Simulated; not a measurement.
# Simulated STM of Ir(311), part 2 of 3

What would an STM show on Ir(311) at several biases?

Plane-wave DFT, PBE, built-in PAW (the session's first sound run).

So far, work function, upper face (eV): step 2 (relaxing the slab) 5.30.

### 3. Band densities for the images

This step: plane-wave DFT, PBE, built-in PAW; Tersoff-Hamann images.

In the Tersoff-Hamann model the current follows the density of the states between the Fermi level and the bias, at the tip's place. That density is a faint tail, so the mesh is dense, empty bands are added and converged tightly, and narrow windows give the spectrum.

File input.yaml:

```yaml
crystal:
  lattice:
    - [2.71529004, 0.0, 0.0]
    - [-1.35764502, 4.50279913, 0.0]
    - [0.0, 0.0, 25.1046249423]
  atoms:
    - { symbol: Ir, position: [0.81818182, 0.63636364, 0.3385830308] }
    - { symbol: Ir, position: [0.09090909, 0.18181818, 0.3847021649] }
    - { symbol: Ir, position: [0.3647543904, 0.7294968609, 0.4292839369] }
    - { symbol: Ir, position: [0.6375811199, 0.2738886289, 0.4774014923] }
    - { symbol: Ir, position: [0.9095508401, 0.8183725562, 0.5226579138] }
    - { symbol: Ir, position: [0.1793406143, 0.3578424604, 0.5682481947] }
    - { symbol: Ir, position: [0.458734313, 0.9154394456, 0.6203152035] }
    - { symbol: Ir, position: [0.7327592188, 0.4643256758, 0.6566446197] }
kpoints:
  mp_grid: { grid: [22, 14, 1] }
hamiltonian:
  xc: pbe
scf:
  occupations: { method: fermi_dirac, width: 0.05 }
  convergence: { dr2_threshold: 1.0e-09 }
  n_extra_bands: 18
efield:
  axis: 3
  dipole_correction: true
  ramp_position: 0.97
  ramp_width: 0.06
output:
  band_densities:
    - { e_range: [-0.2, 0] }
    - { e_range: [-0.7, 0] }
    - { e_range: [-1.5, 0] }
    - { e_range: [0, 0.2] }
    - { e_range: [0, 0.7] }
    - { e_range: [0, 1.5] }
    - { e_range: [-2.0, -1.8] }
    - { e_range: [-1.8, -1.6] }
    - { e_range: [-1.6, -1.4] }
    - { e_range: [-1.4, -1.2] }
    - { e_range: [-1.2, -1.0] }
    - { e_range: [-1.0, -0.8] }
    - { e_range: [-0.8, -0.6] }
    - { e_range: [-0.6, -0.4] }
    - { e_range: [-0.4, -0.2] }
    - { e_range: [0.2, 0.4] }
    - { e_range: [0.4, 0.6] }
    - { e_range: [0.6, 0.8] }
    - { e_range: [0.8, 1.0] }
    - { e_range: [1.0, 1.2] }
    - { e_range: [1.2, 1.4] }
    - { e_range: [1.4, 1.6] }
    - { e_range: [1.6, 1.8] }
    - { e_range: [1.8, 2.0] }
  band_residual_tolerance: 0.0001
  dos: { projected: true, e_range: [-5, 4] }
  write_potential: true
  write_density: true
  volumetric_format: npy
```

The run is started by

```console
$ dft run input.yaml --threads 4 --pin off --max-ram 6144MiB --backend cpu --events-out ev --progress --plain --runs-dir out
```

Numbers of over 12 decimals in the logs are rounded to 6 here.

Output:

```text
[...]
Crystal: 8 atoms, lattice volume = 306.939 Å³
Basis set: ecut = 420 eV, 6049 PW (Γ)
Bands: 86, of which v1, the nominal top of the filled ones, is band 68 counted from 1 (67 counted from 0)
Symmetry: 1 space group operations
[...]
k-points: 156 of 308 (time reversal used)
[...]
SCF iter   1: F=—  HF=-95478.076098 eV  |F-HF|=—  |Δ(HF+E_count)|=         —  Δρ=9.42e-3  dr2=2.69e0  ethr=1.77e-3  p=-0.020 e·Å  D=-1.17e-2 V/Å  ΔV_dip=0.29 eV  dr2_dipole=4.60e-1  V_vac-E_F(+/−)=5.15/4.86 eV  ⟨swp⟩=7.7  Hψ=56801  notcnv=0  defer=505
[...]
SCF iter  11: F=-95478.030585 eV  HF=-95478.030585 eV  |F-HF|=6.69e-10  |Δ(HF+E_count)|=   3.67e-9  Δρ=3.26e-7  dr2=6.64e-10  ethr=1.00e-12  p=-0.010 e·Å  D=-5.80e-3 V/Å  ΔV_dip=0.15 eV  dr2_dipole=2.32e-12  V_vac-E_F(+/−)=5.31/5.16 eV  ⟨swp⟩=20.6  Hψ=53565  notcnv=0
SCF 1 converged in 11 iterations: F = -95478.030585 eV  dr2 = 6.64e-10
[...]
NSCF: frozen V_eff on 24 k-points
efield: sawtooth ramp at fractional position 0.9700 (kept from the solve that this one continues, or follows in the run), width 0.0600; the density the first Hamiltonian is built on has a dipole p = -0.010 e·Å; the dipole correction subtracts the counter field D = -5.80e-3 V/Å, which shifts the + side's vacuum level by +0.15 eV against the − side's; the planar-averaged density in the ramp window peaks in size at 4.0e-6 e/Å³
WARN: The output density's exchange-correlation potential varies sharply where the density is thin. Do not read a vacuum level from v_tot or v_xc, or from such a field of the output density. On a cell that repeats whose density bears no net charge and no dipole along the vacuum's axis use v_es (v_loc + v_h of the components); under efield.dipole_correction with no amplitude use v_es + v_field, which holds any externa [...]
SCF converged after 11 iterations
Free energy (F): -95478.030585 eV
[...]
Internal energy: -95477.951921 eV  (E = F + TS)
E sigma→0 (E₀):  -95477.991253 eV
Entropy (-TS):   -0.078665 eV (-9.833 meV/atom)
Fermi energy:    6.154814 eV
Dipole field:    D = -0.005805 V/Å  (p = -0.009846 e·Å, saw-weighted, corrected)
Work function:   Φ+ = 5.3100 eV   Φ− = 5.1643 eV
[...]
--- Band table (eV; the first three rows and the last of 156) ---
  k-point 0: bands = [... 64 lower, 4.9836, 5.1856, 5.2942, 5.7288, 5.9117, 6.1889, 6.4261, 6.4995, ... 14 higher]
  k-point 1: bands = [... 64 lower, 5.0143, 5.1365, 5.3401, 5.7740, 5.8557, 6.1978, 6.3214, 6.5292, ... 14 higher]
  k-point 2: bands = [... 64 lower, 5.0245, 5.2112, 5.4049, 5.7357, 5.8608, 6.2126, 6.2294, 6.5080, ... 14 higher]
  k-point 155: bands = [... 64 lower, 6.4599, 6.6642, 6.8090, 6.9016, 7.0868, 7.1937, 7.4601, 7.5762, ... 14 higher]
--- Band densities, each state counted as filled ---
  window                                       electrons  max residual (eV)  cut levels
  e_range: [-0.2, 0]                            1.915584             5.0e-6           0
  e_range: [-0.7, 0]                            7.461039             5.0e-6           0
  e_range: [-1.5, 0]                           15.480519             5.0e-6           0
  e_range: [0, 0.2]                             1.759740             4.9e-5           0
  e_range: [0, 0.7]                             7.019481             4.9e-5           0
  e_range: [0, 1.5]                            14.090909             4.9e-5           0
  e_range: [-2, -1.8]                           1.759740             3.0e-6           0
  e_range: [-1.8, -1.6]                         1.896104             2.9e-6           0
  e_range: [-1.6, -1.4]                         1.876623             3.0e-6           0
  e_range: [-1.4, -1.2]                         2.116883             3.0e-6           0
  e_range: [-1.2, -1]                           2.103896             2.9e-6           0
  e_range: [-1, -0.8]                           1.831169             3.0e-6           0
  e_range: [-0.8, -0.6]                         1.727273             2.8e-6           0
  e_range: [-0.6, -0.4]                         2.279221             3.1e-6           0
  e_range: [-0.4, -0.2]                         2.357143             3.2e-6           0
  e_range: [0.2, 0.4]                           1.954545             4.3e-5           0
  e_range: [0.4, 0.6]                           2.155844             4.5e-5           0
  e_range: [0.6, 0.8]                           2.201299             3.4e-5           0
  e_range: [0.8, 1]                             2.337662             3.4e-5           0
  e_range: [1, 1.2]                             1.902597             3.5e-5           0
  e_range: [1.2, 1.4]                           1.279221             3.3e-5           0
  e_range: [1.4, 1.6]                           0.837662             3.3e-5           0
  e_range: [1.6, 1.8]                           0.474026             3.5e-5           0
  e_range: [1.8, 2]                             0.474026             2.2e-5           0
```

The job ended after 2.9 min (4 threads of Arm Neoverse V2, shared host; peak memory 3.8 GiB).

In the SCF lines HF is the Harris–Foulkes energy and dr2 the Hartree energy of the density residual, in eV; the loop may stop once dr2 is under the threshold and the program's other checks hold. Hψ counts applications of the Hamiltonian.

Numbers from this step:

| Quantity | Value |
| --- | --- |
| energy at zero smearing | -95477.9913 eV |
| work function, upper face | 5.310 eV |
| work function, lower face | 5.164 eV |
| dipole along the normal | -0.009846 e·Å |
| decay constant at -0.2 V | 1.270 Å⁻¹ |
| decay constant at -0.7 V | 1.296 Å⁻¹ |
| decay constant at -1.5 V | 1.315 Å⁻¹ |
| decay constant at +0.2 V | 1.206 Å⁻¹ |
| decay constant at +0.7 V | 1.216 Å⁻¹ |
| decay constant at +1.5 V | 1.169 Å⁻¹ |
| step between the vacuum levels | 0.1457 eV |

Tip height over the top atom over a1 and a2. Constant current at the density 5.131e-04 e/Å^3, sample bias +1.5 V.

Ten even steps from '0' (2.55 Å) to '9' (3.24 Å):
```
00000000000000000000
22211111111111122222
44433333223333344444
66555544445555666666
77766666666777777777
88877777778888888888
99888888888999999999
99988888999999999999
99888888999999999999
88888888889999999998
77777777888888888887
66666666677777777666
44444455555555555544
22222333333333333322
00011111111111111110
00000000000000000000
```
Columns: a1 from 0 to 0.95; rows upwards: a2 from 0 to 0.938.

Tip height over the top atom over a1 and a2. Constant current at the density 1.559e-05 e/Å^3, sample bias +1.5 V.

Ten even steps from '0' (4.32 Å) to '9' (4.63 Å):
```
00000000000000000000
11111111111111111111
33333222222233333333
55554444444455555555
76666666666666777777
88887777788888888888
99988888899999999999
99999999999999999999
99999999999999999999
88888888899999999999
77777777788888888877
66666666666666666666
44444444444444444444
22222222222222222222
00000011111111110000
00000000000000000000
```
Columns: a1 from 0 to 0.95; rows upwards: a2 from 0 to 0.938.

Tip height over the top atom over a1 and a2. Constant current at the density 2.486e-04 e/Å^3, sample bias -0.7 V.

Values in Å, 12 rows by 16 columns, each cell a mean:
```
2.48 2.49 2.50 2.51 2.53 2.55 2.55 2.56 2.56 2.55 2.54 2.53 2.51 2.50 2.48 2.48
2.62 2.62 2.62 2.62 2.62 2.62 2.63 2.63 2.63 2.62 2.62 2.62 2.62 2.62 2.62 2.62
2.81 2.80 2.79 2.79 2.78 2.78 2.78 2.78 2.78 2.79 2.79 2.80 2.81 2.81 2.81 2.81
3.00 2.99 2.98 2.97 2.96 2.96 2.96 2.97 2.97 2.98 2.99 3.00 3.01 3.01 3.01 3.00
3.10 3.09 3.08 3.08 3.07 3.07 3.07 3.08 3.09 3.10 3.11 3.12 3.12 3.12 3.12 3.11
3.17 3.16 3.15 3.14 3.14 3.14 3.15 3.16 3.17 3.18 3.19 3.19 3.20 3.19 3.19 3.18
3.19 3.18 3.17 3.17 3.17 3.18 3.18 3.20 3.21 3.22 3.22 3.23 3.23 3.22 3.21 3.20
3.16 3.15 3.14 3.14 3.15 3.16 3.17 3.18 3.19 3.20 3.21 3.21 3.20 3.19 3.18 3.17
3.08 3.07 3.07 3.07 3.08 3.10 3.11 3.12 3.14 3.14 3.15 3.14 3.13 3.12 3.11 3.10
2.93 2.92 2.92 2.93 2.95 2.97 2.98 3.00 3.01 3.01 3.01 3.00 2.99 2.97 2.96 2.94
2.74 2.74 2.75 2.77 2.79 2.81 2.83 2.84 2.85 2.85 2.85 2.83 2.81 2.79 2.77 2.76
2.55 2.56 2.57 2.59 2.62 2.64 2.66 2.67 2.68 2.67 2.66 2.65 2.62 2.60 2.57 2.56
```
Columns: a1 from 0 to 0.95; rows upwards: a2 from 0 to 0.938.

Tip height over the top atom over a1 and a2. Constant current at the density 5.136e-06 e/Å^3, sample bias -0.7 V.

Ten even steps from '0' (4.27 Å) to '9' (4.64 Å):
```
00000000000000000000
00000000000000000000
22222222222222222222
44444444444444444444
65555555555555666666
77777777777777777777
88888888888888888888
99999999999999999999
99999999999999999999
99999999999999999999
88888888899999999998
77777777788888888777
66666666666666666666
44444444444444444444
22222222222222222222
00000011111111100000
```
Columns: a1 from 0 to 0.95; rows upwards: a2 from 0 to 0.938.

Density over a1 and a2. Constant height 4.5 Å over the top atom, sample bias -1.5 V.

Ten even steps from '0' (0.50 × 1e-5 e/Å³) to '9' (1.05 × 1e-5 e/Å³):
```
00000000000000000000
00000000000000000000
11111111111111111111
33333333333333333333
55555444445555555555
66666666666667777777
88888888888888888888
99999999999999999999
99999999999999999999
98888889999999999999
77777777788888888877
65555666666666666666
44444444444444444444
22222222222222222222
00011111111111111110
00000000000000000000
```
Columns: a1 from 0 to 0.95; rows upwards: a2 from 0 to 0.938.

The local density of states 4 A over the top atom by energy, zero at the Fermi level; values in e/(Å³ eV):

| energy (eV) | mean over the cell | over Ir (atom 8) |
| --- | --- | --- |
| -1.90 | 3.5e-6 | 3.8e-6 |
| -1.70 | 5.9e-6 | 6.9e-6 |
| -1.50 | 9.0e-6 | 1.1e-5 |
| -1.30 | 1.4e-5 | 1.8e-5 |
| -1.10 | 1.3e-5 | 1.6e-5 |
| -0.90 | 1.1e-5 | 1.6e-5 |
| -0.70 | 1.6e-5 | 2.2e-5 |
| -0.50 | 3.0e-5 | 4.7e-5 |
| -0.30 | 2.9e-5 | 4.6e-5 |
| -0.10 | 2.5e-5 | 3.9e-5 |
| 0.10 | 4.2e-5 | 6.0e-5 |
| 0.30 | 2.4e-5 | 3.7e-5 |
| 0.50 | 3.5e-5 | 5.5e-5 |
| 0.70 | 3.6e-5 | 5.8e-5 |
| 0.90 | 3.7e-5 | 5.3e-5 |
| 1.10 | 3.1e-5 | 4.6e-5 |
| 1.30 | 3.6e-5 | 5.1e-5 |
| 1.50 | 1.5e-5 | 2.3e-5 |
| 1.70 | 6.7e-5 | 9.1e-5 |
| 1.90 | 6.6e-5 | 9.0e-5 |

States from -0.2 to 0 eV. The planar mean of the window's density by height over the top atom:

| height over the top atom (Å) | planar mean of the window's density (e/Å³) |
| --- | --- |
| 1.50 | 0.00253 |
| 1.75 | 0.00140 |
| 2.00 | 7.6e-4 |
| 2.25 | 4.1e-4 |
| 2.50 | 2.2e-4 |
| 2.75 | 1.2e-4 |
| 3.00 | 6.4e-5 |
| 3.25 | 3.4e-5 |
| 3.50 | 1.8e-5 |
| 3.75 | 9.6e-6 |
| 4.00 | 5.1e-6 |
| 4.25 | 2.7e-6 |
| 4.50 | 1.4e-6 |
| 4.75 | 7.5e-7 |
| 5.00 | 4.0e-7 |
| 5.25 | 2.1e-7 |
| 5.50 | 1.1e-7 |
| 5.75 | 5.9e-8 |
| 6.00 | 3.1e-8 |
| 6.25 | 1.6e-8 |
| 6.50 | 8.8e-9 |
| 6.75 | 4.7e-9 |
| 7.00 | 2.5e-9 |

Projected DOS per atom over height of the atomic layer and energy from the Fermi level. Layers: Ir Ir Ir Ir Ir Ir Ir Ir from below.

Ten even steps from '0' (0.16 states/eV) to '9' (2.17 states/eV), each cell a mean:
```
00000000
00000000
00000000
00000000
00000000
00000001
23222333
56665555
64556545
64434345
96433479
74333446
85445466
64334345
74333446
74333357
86444367
76666656
67477555
55556455
44546455
36454555
```
Columns: height of the atomic layer (Å) from 8.5 to 16.5 (not evenly spaced); rows upwards: energy from the Fermi level (eV) from -4.97 to 3.92.

Band density in the ca plane at fractional y = 0.182, with atoms of Ir within 0.2 Å of it.

Ten steps, logarithmic in the rise over the least value, from '0' (0.000 Å⁻³) to '9' (0.076 Å⁻³), each cell a mean:
```
00000123468998634676423566543334443210000000
00000112356776435888632444443345543210000000
00000112234554336898742223344445554210000000
00000112234554346899742223344445554210000000
00000112356886435888633454443345543210000000
00000123568998634676423566543334443210000000
00000123589999842443213677642223332110000000
00000123589999842443213677642223332110000000
```
Columns run along c (16.0 Å, from fractional 0.22 to 0.86 of the cell), rows up along a (2.7 Å). Atoms in or near the plane, at fractional coordinates: Ir at (0.38, 0.09).

Band density in the ca plane at fractional y = 0.182, with atoms of Ir within 0.2 Å of it.

Ten steps, logarithmic in the rise over the least value, from '0' (0.00 Å⁻³) to '9' (0.33 Å⁻³), each cell a mean:
```
00000113468998633665434666543334433210000000
00000112356776435887633454433344543210000000
00000111234544236888742223333445554210000000
00000111234443236888742223333445554210000000
00000112356776435887533454433344543210000000
00000113578998633665324676543334433210000000
00000123589999842343224777642223332110000000
00000123589999842343224777642223332110000000
```
Columns run along c (16.0 Å, from fractional 0.22 to 0.86 of the cell), rows up along a (2.7 Å). Atoms in or near the plane, at fractional coordinates: Ir at (0.38, 0.09).

Band density in the ca plane at fractional y = 0.182, with atoms of Ir within 0.2 Å of it.

Ten steps, logarithmic in the rise over the least value, from '0' (0.00 Å⁻³) to '9' (0.63 Å⁻³), each cell a mean:
```
00000123578998644675434676543344432110000000
00000123456776446887643455433445443210000000
00000112344554336898753233334455543210000000
00000112344554336898753233334455543210000000
00000123456776546887643455434444443210000000
00000123578998744665434676543344432110000000
00000123589999853443224777642233332100000000
00000123589999853443224777642233332100000000
```
Columns run along c (16.0 Å, from fractional 0.22 to 0.86 of the cell), rows up along a (2.7 Å). Atoms in or near the plane, at fractional coordinates: Ir at (0.38, 0.09).

By hand: a state at energy E under a flat barrier decays with κ = 0.512 √(barrier in eV) Å⁻¹. For the window at +0.2 V the mean barrier is 5.31 − (+0.10) = 5.21 eV, so κ = 1.17 Å⁻¹ for states at the zone centre; the fit gives 1.21 Å⁻¹. It is larger, as for states with momentum along the surface, which decay faster.

Over the biases and setpoints the corrugation runs from 0.28 to 0.78 Å.

### 4. A changed input

A run with a changed input: it repeats the earlier run that gave the images with kpoints.mp_grid.grid from [22, 14, 1] to [6, 4, 1]; its output block differs too.

input.yaml, the sections that differ from step 3:

```yaml
kpoints:
  mp_grid: { grid: [6, 4, 1] }
output:
  band_densities: [{ e_range: [-0.7, 0] }, { e_range: [0, 0.7] }]
  write_potential: true
  write_density: true
  volumetric_format: npy
# crystal, hamiltonian, scf, efield: as in step 3
```

Output:

```text
[...]
Crystal: 8 atoms, lattice volume = 306.939 Å³
Basis set: ecut = 420 eV, 6049 PW (Γ)
Bands: 86, of which v1, the nominal top of the filled ones, is band 68 counted from 1 (67 counted from 0)
Symmetry: 1 space group operations
[...]
k-points: 14 of 24 (time reversal used)
[...]
SCF iter   1: F=—  HF=-95477.953404 eV  |F-HF|=—  |Δ(HF+E_count)|=         —  Δρ=9.70e-3  dr2=2.46e0  ethr=1.77e-3  p=-0.020 e·Å  D=-1.17e-2 V/Å  ΔV_dip=0.29 eV  dr2_dipole=3.42e-1  V_vac-E_F(+/−)=5.18/4.89 eV  ⟨swp⟩=7.4  Hψ=5037  notcnv=0  defer=55
[...]
SCF iter  12: F=-95477.910150 eV  HF=-95477.910150 eV  |F-HF|=8.73e-11  |Δ(HF+E_count)|=   3.19e-9  Δρ=1.83e-7  dr2=2.88e-10  ethr=1.00e-12  p=-0.013 e·Å  D=-7.43e-3 V/Å  ΔV_dip=0.19 eV  dr2_dipole=3.44e-11  V_vac-E_F(+/−)=5.28/5.10 eV  ⟨swp⟩=14.1  Hψ=3879  notcnv=0
SCF 1 converged in 12 iterations: F = -95477.910150 eV  dr2 = 2.88e-10
[...]
SCF converged after 12 iterations
Free energy (F): -95477.910150 eV
[...]
Internal energy: -95477.822537 eV  (E = F + TS)
E sigma→0 (E₀):  -95477.866344 eV
Entropy (-TS):   -0.087613 eV (-10.952 meV/atom)
Fermi energy:    6.167724 eV
Dipole field:    D = -0.007435 V/Å  (p = -0.012612 e·Å, saw-weighted, corrected)
Work function:   Φ+ = 5.2822 eV   Φ− = 5.0956 eV
[...]
--- Band table (eV; the first three rows and the last of 14) ---
  k-point 0: bands = [... 64 lower, 5.0439, 5.2370, 5.3448, 5.7720, 5.9488, 6.2131, 6.4706, 6.5465, ... 14 higher]
  k-point 1: bands = [... 64 lower, 5.2486, 5.4246, 5.5707, 5.7597, 5.9589, 6.0893, 6.3144, 6.3856, ... 14 higher]
  k-point 2: bands = [... 64 lower, 5.9008, 5.9877, 6.0019, 6.0154, 6.1125, 6.4222, 6.8502, 6.9147, ... 14 higher]
  k-point 13: bands = [... 64 lower, 6.4991, 6.7016, 6.8536, 6.9551, 7.1351, 7.2406, 7.5158, 7.6307, ... 14 higher]
--- Band densities, each state counted as filled ---
  window                                       electrons  max residual (eV)  cut levels
  e_range: [-0.7, 0]                            7.250000             3.7e-6           0
  e_range: [0, 0.7]                             6.916667             1.5e-4           0
```

It took 12 s on 4 threads; peak memory 0.94 GiB; 46 s of CPU time.

| quantity | this run | earlier run | difference |
| --- | --- | --- | --- |
| work function, upper face (eV) | 5.282 | 5.310 | -0.028 |
| work function, lower face (eV) | 5.096 | 5.164 | -0.069 |
| dipole along the normal (e·Å) | -0.01261 | -0.009846 | -0.0028 |
| decay constant at -0.7 V (Å⁻¹) | 1.315 | 1.296 | 0.019 |
| corrugation at -0.7 V, setpoint from 3 Å (Å) | 0.7742 | 0.7753 | -0.0011 |
| decay constant at +0.7 V (Å⁻¹) | 1.201 | 1.216 | -0.015 |
| corrugation at +0.7 V, setpoint from 3 Å (Å) | 0.6788 | 0.7286 | -0.050 |

What moves beyond 0.01 in its unit (for the dipole 0.5 % and 5e-5 e·Å, for corrugations under 0.1 Å a tenth of their size): dipole along the normal (-0.00277 e·Å), work function, lower face (-0.0687 eV), corrugation at +0.7 V, setpoint from 3 Å (-0.0498 Å), work function, upper face (-0.0278 eV) and decay constant at -0.7 V (+0.0189 Å⁻¹), among others.

The change shows in the results, which are not taken further.

(Part 2 of 3 ends here.)

[Logs are printed without paths, hosts, clocks, repeated set-up lines and the standing remarks that a program may print on its own settings, such as how far it seeks lower states.]

[Hosts, paths, dates, database ids (printed as entryN), source tags and the programs' standing remarks are cut or masked in the printed files.]
